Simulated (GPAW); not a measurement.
Consider zinc-blende (GaAs)1-x(InAs)x, x = 0.75.

```xyz
16
Lattice="0.0000 5.9568 5.9568 5.9568 0.0000 5.9568 5.9568 5.9568 0.0000" Properties=species:S:1:pos:R:3 pbc="T T T"
In    5.9602    5.9603   11.9111
As    1.4920    1.4923    1.4909
In    2.9842    8.9347    5.9515
As    4.4645    4.4749    1.4886
In    8.9399   11.9032    8.9314
As    4.4186    1.5391    4.5157
In    5.9597    2.9899    2.9844
As    7.3941    4.5279    4.5320
In    0.0139    2.9889    2.9933
As    1.5594    4.4130    4.5408
In    8.9324    5.9660    8.9459
As    4.5331    7.3938    4.5268
Ga    8.9520    8.9226    5.9618
As    4.4809    4.4615    7.3461
Ga    5.9629    5.9629    5.9654
As    7.4478    7.4531    7.3532
```

Absorber: atom 6, with 1 Ga at 2.48 Å and 3 In at 2.61 Å (distorted tetrahedral). Method: GPAW, LDA, excited-electron core hole (neutral cell), 16-atom cell with 8.4 Å between holes, 4×4×4 k points, dipole transitions, Gaussian full width 2.14 eV up to 4 eV, rising linearly to 3.5 eV at 25 eV.

**Question.** Where do the maxima of the As K edge fall?

Main maxima up to 27 eV above the zero (height): 3.4 eV (1.52), 12.6 eV (0.83) and 22.2 eV (0.96). A K edge sees empty p states on the absorber. 

The As K spectrum (energy from the lowest empty level; intensity scaled to a mean of 1 over the first 20 eV):

```
E (eV)  intensity
 -2.00       0.02
 -1.25       0.12
 -0.50       0.43
  0.25       0.90
  1.00       1.24
  1.75       1.35
  2.50       1.43
  3.25       1.52
  4.00       1.47
  4.75       1.38
  5.50       1.37
  6.25       1.32
  7.00       1.20
  7.75       1.03
  8.50       0.82
  9.25       0.68
 10.00       0.67
 10.75       0.74
 11.50       0.80
 12.25       0.83
 13.00       0.83
 13.75       0.82
 14.50       0.82
 15.25       0.82
 16.00       0.80
 16.75       0.77
 17.50       0.75
 18.25       0.79
 19.00       0.85
 19.75       0.91
 20.50       0.93
 21.25       0.95
 22.00       0.96
 22.75       0.95
 23.50       0.91
 24.25       0.84
 25.00       0.77
 25.75       0.73
 26.50       0.74
 27.25       0.79
 28.00       0.86
```

The script folds with a Gaussian, whereas the core hole's own line is a Lorentzian, so the onset is too steep and the first peak too high. The cell shows no gap over 0.35 eV; the host's own band filling, the defect's levels or the functional may be the cause. Lifetime broadening is put in by hand, and intensities beyond about 20 eV depend on it and on the partial waves.

What the underlying runs cost (GPAW, LDA, In3GaAs4, 16 atoms, cutoff 400 eV), all on 4 MPI ranks of Arm Neoverse V2, shared host:

| run | k-mesh | spectrum's k-mesh | empty bands | core hole | wall time |
| --- | --- | --- | --- | --- | --- |
| SCF | 2×2×2 | – | – | – | 33 s |
| core-level spectrum | 3×3×3 | 4×4×4 | 216 | XCH | 8.4 min |

[Banner, clock and machine lines of the logs are left out without a mark of their own.]

[Logs are printed without paths, hosts, clocks, repeated set-up lines and the standing remarks that a program may print on its own settings, such as how far it seeks lower states.]

[Hosts, paths, dates, database ids (printed as entryN), source tags and the programs' standing remarks are cut or masked in the printed files.]

[Lists of maxima count a maximum above −3 eV only where it reaches 4 % of the highest in the window and stands out from its surroundings by 2 % of it (1.5 % where it reaches 55 %); shoulders and weaker maxima are passed over, and of the rest the first, up to two pre-edge ones and the few strongest are named.]
